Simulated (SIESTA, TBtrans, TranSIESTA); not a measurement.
# 1 layer of BaO(001) between Ca(100) leads: electron transport, first of a series, part 2 of 4

Aim: the trend of the conductance over a series that starts from 1 layer of BaO(001) between Ca(100) leads. The current runs along the third cell vector; the first and last atoms are layers of the leads.

SIESTA 5.4.2, TranSIESTA 5.4.2 and TBtrans 5.4.2; PBE, numerical atomic orbitals (DZP), PseudoDojo norm-conserving files converted to PSML; Green functions with half-infinite leads (the session's first sound run).

So far. Step 2 (The electrode): SIESTA lists orbital radii in bohr. The longest on the lead's atoms, 8.41 bohr, is 4.45 Å, so two such orbitals overlap up to 8.90 Å; the nearest atoms of layers two apart are 14.07 Å apart. The projectors of the pseudopotentials let the Hamiltonian reach a little farther than the overlap.

## (3) Self-consistent junction, 0 V, 15 atoms, case layers 1

This step: PBE, numerical atomic orbitals (DZP), PseudoDojo norm-conserving files converted to PSML; open system by non-equilibrium Green functions (TranSIESTA 5.4.2).

The scattering region is made self-consistent with the leads attached; the density comes from a contour in the complex plane, and the charge is free to flow in or out.

File DEV.fdf:

```
SystemLabel DEV
NumberOfAtoms 15
NumberOfSpecies 3
%block ChemicalSpeciesLabel
  1 20 Ca
  2 8 O
  3 56 Ba
%endblock ChemicalSpeciesLabel
LatticeConstant 1.0 Ang
%block LatticeVectors
  3.903229 0.000000 0.000000
  0.000000 3.903229 0.000000
  0.000000 0.000000 37.920000
%endblock LatticeVectors
AtomicCoordinatesFormat Ang
%block AtomicCoordinatesAndAtomicSpecies
  0.000000 0.000000 1.380000 1
  1.951615 1.951615 4.140000 1
  0.000000 0.000000 6.900000 1
  1.951615 1.951615 9.660000 1
  0.000000 0.000000 12.420000 1
  1.951615 1.951615 15.180000 1
  1.951615 1.951615 17.580000 2
  0.000000 0.000000 17.580000 3
  1.951615 1.951615 19.980000 1
  0.000000 0.000000 22.740000 1
  1.951615 1.951615 25.500000 1
  0.000000 0.000000 28.260000 1
  1.951615 1.951615 31.020000 1
  0.000000 0.000000 33.780000 1
  1.951615 1.951615 36.540000 1
%endblock AtomicCoordinatesAndAtomicSpecies
XC.Functional GGA
XC.Authors PBE
PAO.BasisSize DZP
PAO.EnergyShift 0.01 Ry
PAO.SplitNorm 0.15
Mesh.Cutoff 300 Ry
ElectronicTemperature 300 K
Spin non-polarized
MaxSCFIterations 200
SCF.MustConverge true
SCF.DM.Tolerance 0.002
SCF.H.Tolerance 0.03 eV
TS.SCF.DM.Tolerance 0.0001
TS.SCF.H.Tolerance 2.205e-04 Ry
SCF.Mixer.Method Pulay
SCF.Mixer.Weight 0.05
SCF.Mixer.History 10
WriteMullikenPop 1
%block kgrid.MonkhorstPack
  8 0 0 0.0
  0 8 0 0.0
  0 0 2 0.0
%endblock kgrid.MonkhorstPack
%block TS.Elecs
  Left
  Right
%endblock TS.Elecs
%block TS.Elec.Left
  HS ELEC.TSHS
  DM-init bulk
  chemical-potential Left
  semi-inf-direction -A3
  electrode-position 1
  bulk true
  Eta 0.0001 eV
  Out-of-core true
  tbt.Out-of-core false
%endblock TS.Elec.Left
%block TS.Elec.Right
  HS ELEC.TSHS
  DM-init bulk
  chemical-potential Right
  semi-inf-direction +A3
  electrode-position end -1
  bulk true
  Eta 0.0001 eV
  Out-of-core true
  tbt.Out-of-core false
%endblock TS.Elec.Right
%block TS.ChemPots
  Left
  Right
%endblock TS.ChemPots
%block TS.ChemPot.Left
  mu V/2
  contour.eq
    begin
      C-Left
      T-Left
    end
%endblock TS.ChemPot.Left
%block TS.Contour.C-Left
  part circle
  from -70.0 eV + V/2 to -10 kT + V/2
  points 40
  method g-legendre
%endblock TS.Contour.C-Left
%block TS.Contour.T-Left
  part tail
  from prev to inf
  points 10
  method g-fermi
%endblock TS.Contour.T-Left
%block TS.ChemPot.Right
  mu -V/2
  contour.eq
    begin
      C-Right
      T-Right
    end
%endblock TS.ChemPot.Right
%block TS.Contour.C-Right
  part circle
  from -70.0 eV - V/2 to -10 kT - V/2
  points 40
  method g-legendre
%endblock TS.Contour.C-Right
%block TS.Contour.T-Right
  part tail
  from prev to inf
  points 10
  method g-fermi
%endblock TS.Contour.T-Right
TS.Elecs.Neglect.Principal true
TS.Contours.Eq.Pole 2.5 eV
%block TS.Contours.nEq
  neq
%endblock TS.Contours.nEq
%block TS.Contour.nEq.neq
  part line
  from -|V|/2 - 5 kT to |V|/2 + 5 kT
  delta 0.02 eV
  method mid-rule
%endblock TS.Contour.nEq.neq
Diag.ParallelOverK true
SaveElectrostaticPotential true
DM.UseSaveDM true
SolutionMethod transiesta
TS.Voltage 0 eV
TS.SCF.dQ.Converge false
TS.Contours.nEq.Eta 0.005 eV
```

On the command line:

```
$ OMP_NUM_THREADS=1 mpirun -n 4 siesta DEV.fdf > s0.scf0.out
```

The log of the run:

```text
[set-up: chosen lines alone; mixer, timer, moment and ruler lines and repeats of a warning are left out throughout]
                           *  WELCOME TO SIESTA  *
reinit: Reading from file DEV.fdf
reinit: System Label: DEV
Semicore shell(s) with  8 electrons included in the valence for Ca
Semicore shell(s) with  8 electrons included in the valence for Ba
# WARNING: This information might be incomplete!
siesta: System type = bulk
initatomlists: Number of atoms, orbitals, and projectors:     15   139   265
redata: Spin configuration                          = none
redata: Mesh Cutoff                                 =   300.0000 Ry
redata: Max. number of SCF Iter                     =      200
Total number of electrons:   146.000000
siesta: k-grid: Number of k-points = 77
Electrode: Left has very few k-points in the semi-infinite direction, at least 20 is recommended.
ts: Voltage                                         =    0.0000 Volts
ts: Electronic temperature                          =  300.000000 K
ts: Solution method                                 =    BTD
ts:           >> Electrodes <<
ts: >> Left
ts:   Semi-infinite direction for electrode         = negative wrt. E3
ts:   Chemical shift                                =    0.000000 eV
ts:   Electronic temperature                        =  300.000000 K
ts:   Bulk H, S in electrode region                 =    T
ts: >> Right
ts:   Semi-infinite direction for electrode         = positive wrt. E3
ts:   Chemical shift                                =    0.000000 eV
ts:   Electronic temperature                        =  300.000000 K
ts:   Bulk H, S in electrode region                 =    T
ts:            >> Residual contour <<
ts:    Number of poles                              =   16
ts:          >> Equilibrium contour <<
 Left principal cell is perfect!
 Right principal cell is perfect!
Attempting to read DM, EDM from TSDE file... Failed...
Attempting to read DM from file... Failed...
transiesta: Initialization run using siesta
InitMesh: MESH = 48 x 48 x 400 = 921600
InitMesh: Mesh cutoff (required, used) =   300.000   307.528 Ry
[...]
iscf     Eharris(eV)        E_KS(eV)     FreeEng(eV)     dDmax    Ef(eV) dHmax(eV)
   scf:    1   -14831.270922   -14883.245890   -14883.262766  1.392525 -3.044652 29.075441
   scf:    2   -14849.578901   -14875.101433   -14875.122240  0.408345 -2.798322 44.881208
   scf:    3   -14883.515038   -14885.717749   -14885.735391  0.329065 -3.069385 18.234594
   scf:    4   -14889.540634   -14887.839143   -14887.857520  0.186882 -3.093473 14.444197
   scf:    5   -14889.180347   -14889.406788   -14889.426674  0.311314 -3.099526  6.736816
   scf:    6   -14888.698665   -14889.374912   -14889.394564  0.160902 -3.153136  6.255925
   scf:    7   -14868.804349   -14883.166213   -14883.185224  0.525503 -3.174154 34.645401
   scf:    8   -14888.354735   -14885.927075   -14885.946749  0.122618 -3.187042 26.415670
   scf:    9   -14883.847172   -14884.913406   -14884.932793  0.048140 -3.181826 29.702591
   scf:   10   -14880.716979   -14888.063157   -14888.082532  0.707974 -3.271707 16.523618
   scf:   11   -14890.410831   -14889.804024   -14889.824648  0.321085 -3.272555  1.986905
   scf:   12   -14889.694303   -14889.764628   -14889.785501  0.047225 -3.283320  3.326834
   scf:   13   -14889.819956   -14889.812090   -14889.832655  0.048717 -3.273245  1.548915
   scf:   14   -14889.825509   -14889.819335   -14889.839933  0.009464 -3.273090  1.137236
   scf:   15   -14889.829316   -14889.825917   -14889.846551  0.014334 -3.272531  0.327289
   scf:   16   -14889.824457   -14889.826049   -14889.846691  0.010725 -3.272957  0.275100
   scf:   17   -14889.824378   -14889.826043   -14889.846651  0.009113 -3.274207  0.313616
   scf:   18   -14889.826706   -14889.826538   -14889.847153  0.004458 -3.274131  0.052002
   scf:   19   -14889.826048   -14889.826397   -14889.847022  0.003865 -3.274298  0.167196
   scf:   20   -14889.826554   -14889.826551   -14889.847172  0.002874 -3.274733  0.013161
   scf:   21   -14889.826551   -14889.826551   -14889.847173  0.000237 -3.274780  0.002582
SCF Convergence by DM+H criterion
max |DM_out - DM_in|         :     0.0002372669
max |H_out - H_in|      (eV) :     0.0025821252
SCF cycle converged after 21 iterations
[...]
*  WELCOME TO TRANSIESTA  *
[...]
transiesta: Initializing bulk DM in electrodes.
[...]
transiesta: Charge distribution, target =    146.00000
Total charge                  [Q]  :    146.00504
Device                        [D]  :     65.73651
Left                          [E1] :    39.70857
Left                 / device [C1] :     0.27628
Right                         [E2] :    39.70857
Right                / device [C2] :     0.28368
Other                         [O]  :      0.29143
Excess charge                [dQ]  :  5.04107E-03
ts-q:         D        E1        C1        E2        C2         dQ
ts-q:    65.734    39.709     0.245    39.709     0.262 -0.512E-01
[...]
iscf     Eharris(eV)        E_KS(eV)     FreeEng(eV)     dDmax    Ef(eV) dHmax(eV)
ts-scf:    1   -18434.378936   -18434.875958   -18434.875958  0.018231 -3.274780  0.816337
ts-q:    65.801    39.709     0.342    39.709     0.321  0.172E+00
ts-scf:    2   -18437.101240   -18436.269891   -18436.269891  0.048201 -3.274780  4.044186
ts-q:    65.729    39.709     0.280    39.709     0.289  0.623E-02
ts-scf:    3   -18434.354575   -18435.367629   -18435.367629  0.043925 -3.274780  0.219494
ts-q:    65.730    39.709     0.273    39.709     0.279 -0.105E-01
ts-scf:    4   -18435.089552   -18435.231121   -18435.231121  0.003157 -3.274780  0.191725
ts-q:    65.730    39.709     0.270    39.709     0.282 -0.967E-02
ts-scf:    5   -18435.240772   -18435.236108   -18435.236108  0.001004 -3.274780  0.133329
ts-q:    65.723    39.709     0.275    39.709     0.285 -0.815E-02
ts-scf:    6   -18435.334235   -18435.285093   -18435.285093  0.004352 -3.274780  0.100550
ts-q:    65.721    39.709     0.278    39.709     0.287 -0.458E-02
ts-scf:    7   -18435.364446   -18435.324529   -18435.324529  0.001191 -3.274780  0.025622
ts-q:    65.719    39.709     0.278    39.709     0.287 -0.679E-02
ts-scf:    8   -18435.320809   -18435.322890   -18435.322890  0.001914 -3.274780  0.065417
ts-q:    65.717    39.709     0.287    39.709     0.292  0.481E-02
ts-scf:    9   -18435.533274   -18435.427952   -18435.427952  0.002751 -3.274780  0.204037
ts-q:    65.723    39.709     0.262    39.709     0.280 -0.267E-01
ts-scf:   10   -18434.852310   -18435.147879   -18435.147879  0.008075 -3.274780  0.514148
ts-q:    65.720    39.709     0.277    39.709     0.287 -0.750E-02
ts-scf:   11   -18435.483725   -18435.315197   -18435.315197  0.004871 -3.274780  0.067405
ts-q:    65.719    39.709     0.278    39.709     0.287 -0.664E-02
ts-scf:   12   -18435.334927   -18435.324992   -18435.324992  0.000301 -3.274780  0.050589
ts-q:    65.719    39.709     0.280    39.709     0.288 -0.454E-02
ts-scf:   13   -18435.359343   -18435.342019   -18435.342019  0.000530 -3.274780  0.000634
ts-q:    65.719    39.709     0.280    39.709     0.288 -0.452E-02
ts-scf:   14   -18435.342211   -18435.342114   -18435.342114  0.000007 -3.274780  0.000692
SCF Convergence by DM+H criterion
max |DM_out - DM_in|         :     0.0000067918
max |H_out - H_in|      (eV) :     0.0006915591
     Q(TS) - Q(dev)          :    -0.0045233103
SCF cycle converged after 14 iterations
[...]
siesta: E_KS(eV) =           -14889.7325
[...]
Max    1.635548    constrained
[...]
Max    1.635548    constrained
[...]
transiesta: Charge distribution, target =    146.00000
Total charge                  [Q]  :    145.99548
Device                        [D]  :     65.71927
Left                          [E1] :    39.70857
Left                 / device [C1] :     0.27953
Right                         [E2] :    39.70857
Right                / device [C2] :     0.28811
Other                         [O]  :      0.29143
Excess charge                [dQ]  : -4.52331E-03
[...]
siesta: Final energy (eV):
siesta:  Band Struct. =   -3786.165836
siesta:       Kinetic =    5076.618897
siesta:       Hartree =    4756.371896
siesta:         Edftu =       0.000000
siesta:       Eso     =       0.000000
siesta:    Ext. field =       0.000000
siesta:         Exch. =   -2664.822856
siesta:         Corr. =    -196.820943
siesta:     Bulk bias =       0.000000
siesta:   Exch.-corr. =   -2861.643799
siesta:  Ion-electron =  -15688.868951
siesta:       Ion-ion =   -6172.210540
siesta:       Ekinion =       0.000000
siesta: D3 dispersion =       0.000000
siesta:         Total =  -14889.732497
ts:         E-dN  =       0.000000
ts:     Band Stru =   -1617.553075
ts:       Kinetic =    2255.756486
ts:      Ion-elec =  -16413.616157
ts:         Total =  -18435.342114
siesta:         Fermi =      -3.274780
siesta: Atomic forces (eV/Ang):
siesta:      1    0.000001    0.000001   -0.000681
siesta:      2   -0.000001   -0.000001   -0.000792
siesta:      3    0.000001    0.000001    0.005667
siesta:      4   -0.000001   -0.000001    0.064231
siesta:      5    0.000001    0.000001    0.188593
siesta:      6   -0.000001   -0.000001   -1.634377
siesta:      7   -0.000000   -0.000000    0.000479
siesta:      8    0.000001    0.000002   -0.000327
siesta:      9   -0.000001   -0.000001    1.635548
siesta:     10    0.000001    0.000001   -0.213454
siesta:     11   -0.000001   -0.000001    0.009572
siesta:     12    0.000001    0.000001   -0.041792
siesta:     13   -0.000001   -0.000001   -0.012908
siesta:     14    0.000001    0.000001    0.000279
siesta:     15   -0.000001   -0.000001    0.000187
siesta: ----------------------------------------
siesta:    Tot    0.000000    0.000000    0.000225
[...]
WARNING: BASIS_ENTHALPY and BASIS_HARRIS_ENTHALPY files are deprecated. They will be removed in future releases.
[...]
Mulliken Atomic Populations:
Atom #   charge [q] valence [e]  Species
     1    -0.000000   10.000000  Ca
     2     0.000000   10.000000  Ca
     3    -0.000030   10.000030  Ca
     4     0.005980    9.994020  Ca
     5     0.130373    9.869627  Ca
     6    -0.297269   10.297269  Ca
     7    -0.970853    6.970853  O
     8     1.297168    8.702832  Ba
     9    -0.296534   10.296534  Ca
    10     0.121858    9.878142  Ca
    11     0.012170    9.987830  Ca
    12     0.002504    9.997496  Ca
    13    -0.000843   10.000843  Ca
    14    -0.000000   10.000000  Ca
    15     0.000000   10.000000  Ca
--------------------
 Total     0.004523
[...]
Job completed
Job completed
```

It took 51 s on 4 MPI ranks of AMD EPYC 9R14 (Zen 4), shared host; peak memory 1.1 GiB.

This step gave:

| Item | Value |
| --- | --- |
| orbitals | 139 |
| excess charge of the open region | -0.00452 e |

The open region is not held to a fixed charge; it ends 0.0045 electron under neutrality, which is small. The largest force on an atom between the electrode layers and over 3 Å from them is 1.6 eV/Å, so this geometry lies well off its minimum at this level.

## (4) T(E) at 0 V, 15 atoms, case layers 1

This step: PBE, numerical atomic orbitals (DZP), PseudoDojo norm-conserving files converted to PSML; open system by non-equilibrium Green functions (TBtrans 5.4.2).

With the Hamiltonian fixed, the transmission follows on an energy grid along the real axis; no further self-consistency is needed.

File TBT.fdf:

```
TS.Voltage 0 eV
%block TBT.k
  14 0 0 0.0
  0 14 0 0.0
  0 0 1 0.0
%endblock TBT.k
%block TBT.Contour.line
  from -1.02 eV to 1.02 eV
  delta 0.04 eV
  method mid-rule
%endblock TBT.Contour.line
TBT.T.Bulk true
TBT.DOS.Gf true
TBT.T.Eig 0
TBT.Elecs.Eta 0.0001 eV
%include DEV.fdf
```

On the command line:

```
$ OMP_NUM_THREADS=1 mpirun -n 4 tbtrans TBT.fdf > s0.tbt0.out
```

The log of the run:

```text
[set-up: chosen lines alone; mixer, timer, moment and ruler lines and repeats of a warning are left out throughout]
                           *  WELCOME TO TBtrans  *
reinit: Reading from file TBT.fdf
reinit: System Label: DEV
tbt: Number of transport k-points = 100
tbt: Electronic temperature (reference)             =  300.0000 K
tbt: No applied bias
tbt:           >> Electrodes <<
tbt: >> Left
tbt:   Chemical shift                               =    0.000000 eV
tbt:   Electronic temperature                       =  300.000000 K
tbt:   Electrode self-energy imaginary Eta          =  0.1000E-03 eV
tbt: >> Right
tbt:   Chemical shift                               =    0.000000 eV
tbt:   Electronic temperature                       =  300.000000 K
tbt:   Electrode self-energy imaginary Eta          =  0.1000E-03 eV
ts:              >> TBtrans contour <<
 Left principal cell is perfect!
 Right principal cell is perfect!
Region (7): [A]-device
  [ 5 -- 11 ]
  [ 1 -- 4 ]
  [ 12 -- 15 ]
  [ 9 -- 11 ]
Region (2): [TRI] device region
tbt: [memory] sum of electrode and sparse: 1.242 MB
tbt: Estimated file size of DEV.TBT.nc: 2.769 MB
[...]
Currents (ensure entire Fermi function window):
Left -> Right, V [V] / I [A]:  0.00000     V /  0.00000     A
Left -> Right, V [V] / P [W]:  0.00000     V /  0.00000     W
```

Run time: 8.8 s. Hardware: 4 MPI ranks; peak memory 0.18 GiB.

This step gave:

```
transmission at the Fermi level : 0.2188
open channels of the lead       : 1.331
conductance                     : 0.2179 G₀
conductance per area            : 1.11e14 S/m²
```

One spin. The transmission by energy, zero at the Fermi level:

```csv
energy (eV),transmission
-1.000,0.186
-0.960,0.188
-0.880,0.188
-0.840,0.189
-0.800,0.171
-0.720,0.187
-0.680,0.167
-0.640,0.173
-0.560,0.176
-0.520,0.199
-0.440,0.153
-0.400,0.158
-0.360,0.177
-0.280,0.168
-0.240,0.174
-0.200,0.174
-0.120,0.226
-0.080,0.195
-0.040,0.219
0.000,0.219
0.040,0.218
0.080,0.220
0.120,0.263
0.200,0.252
0.240,0.222
0.280,0.219
0.360,0.198
0.400,0.196
0.440,0.213
0.520,0.231
0.560,0.295
0.640,0.306
0.680,0.326
0.720,0.319
0.800,0.314
0.840,0.361
0.880,0.390
0.960,0.431
1.000,0.445
```

At the mean Fermi level; k in fractions of b1, b2. Transmission by k, the first 40 of 100 rows:

```csv
k1,k2,weight,t
-0.4286,0,0.0102,0.1236
-0.3571,0,0.0102,0.1168
-0.2857,0,0.0102,0.2802
-0.2143,0,0.0102,0.2917
-0.1429,0,0.0102,0.4081
-0.07143,0,0.0102,0.5276
0,0,0.005102,0.5805
0.5,0,0.005102,0.1242
-0.4286,0.07143,0.0102,0.1172
-0.3571,0.07143,0.0102,0.1122
-0.2857,0.07143,0.0102,0.2519
-0.2143,0.07143,0.0102,0.2808
-0.1429,0.07143,0.0102,0.3851
-0.07143,0.07143,0.0102,0.4852
0,0.07143,0.0102,0.5276
0.07143,0.07143,0.0102,0.4852
0.1429,0.07143,0.0102,0.3851
0.2143,0.07143,0.0102,0.2808
0.2857,0.07143,0.0102,0.2519
0.3571,0.07143,0.0102,0.1122
0.4286,0.07143,0.0102,0.1172
0.5,0.07143,0.0102,0.1153
-0.4286,0.1429,0.0102,0.1147
-0.3571,0.1429,0.0102,0.1173
-0.2857,0.1429,0.0102,0.1958
-0.2143,0.1429,0.0102,0.2452
-0.1429,0.1429,0.0102,0.3231
-0.07143,0.1429,0.0102,0.3851
0,0.1429,0.0102,0.4081
0.07143,0.1429,0.0102,0.3851
0.1429,0.1429,0.0102,0.3231
0.2143,0.1429,0.0102,0.2452
0.2857,0.1429,0.0102,0.1958
0.3571,0.1429,0.0102,0.1173
0.4286,0.1429,0.0102,0.1147
0.5,0.1429,0.0102,0.1031
-0.4286,0.2143,0.0102,0.192
-0.3571,0.2143,0.0102,1.42e-8
-0.2857,0.2143,0.0102,0.1378
-0.2143,0.2143,0.0102,0.1901
```

Mulliken DOS an atom, one spin over height of the atomic layer and energy from the Fermi level.

Ten even steps from '0' (0.03 states/eV) to '9' (0.98 states/eV), each cell a mean:
```
330323
330323
330322
330333
330334
320223
220212
220212
220222
590944
330322
330323
330333
330323
330323
220222
330333
230322
220222
220222
230322
220222
```
Columns: height of the atomic layer (Å) from 12.4 to 25.5 (not evenly spaced); rows upwards: energy from the Fermi level (eV) from -1 to 1.

One spin. The open channels of the lead by energy, zero at the Fermi level:

energy (eV), open channels of the lead and a bar from the least value:
```
   -1.000       1.11 
   -0.960       1.15 ##
   -0.880       1.23 #######
   -0.840       1.23 #######
   -0.800       1.11 
   -0.720       1.23 #######
   -0.680       1.15 ##
   -0.640       1.21 ######
   -0.560       1.29 ##########
   -0.520       1.29 ##########
   -0.440       1.17 ###
   -0.400       1.17 ###
   -0.360       1.21 ######
   -0.280       1.21 ######
   -0.240       1.29 ##########
   -0.200       1.29 ##########
   -0.120       1.29 ##########
   -0.080       1.29 ##########
   -0.040       1.33 #############
    0.000       1.33 #############
    0.040       1.29 ##########
    0.080       1.29 ##########
    0.120       1.37 ###############
    0.200       1.30 ###########
    0.240       1.25 ########
    0.280       1.25 ########
    0.360       1.15 ###
    0.400       1.15 ###
    0.440       1.23 #######
    0.520       1.33 #############
    0.560       1.45 ####################
    0.640       1.51 #######################
    0.680       1.53 ########################
    0.720       1.53 ########################
    0.800       1.47 #####################
    0.840       1.60 ############################
    0.880       1.64 ##############################
    0.960       1.60 ############################
    1.000       1.60 ############################
```

One spin; device region. Table of density of states, device by energy, zero at the Fermi level; read off at these points:

```csv
energy (eV),"density of states, device (states/eV)"
-1.000,1.36
-0.960,1.47
-0.880,1.67
-0.840,1.68
-0.800,1.49
-0.720,1.60
-0.680,1.43
-0.640,1.49
-0.560,1.78
-0.520,1.88
-0.440,1.49
-0.400,1.52
-0.360,1.88
-0.280,1.68
-0.240,1.82
-0.200,1.75
-0.120,2.20
-0.080,1.79
-0.040,1.79
0.000,1.73
0.040,1.61
0.080,1.58
0.120,5.62
0.200,1.66
0.240,1.47
0.280,1.44
0.360,1.33
0.400,1.27
0.440,1.40
0.520,1.67
0.560,1.92
0.640,2.23
0.680,2.00
0.720,1.79
0.800,1.57
0.840,1.78
0.880,1.82
0.960,1.86
1.000,1.87
```

The conductance is 0.218 G0. By hand: With G0 = 2e²/h = 77.48 µS, G = 0.218 × 77.48 µS = 16.9 µS, a resistance of 59.2 kΩ a cell. Per area that is a resistance of 0.00902 Ω µm², or 7.53 fΩ m² once the contact resistance of the lead's 1.315 channels (thermal mean) is taken off.

(Part 2 of 4 ends here.)

[Logs are printed without paths, hosts, clocks, repeated set-up lines and the standing remarks that a program may print on its own settings, such as how far it seeks lower states.]

[Hosts, paths, dates, database ids (printed as entryN), source tags and the programs' standing remarks are cut or masked in the printed files.]

[The hand estimate by Mott's formula is printed only where it lies within 25 % of the full integral.]
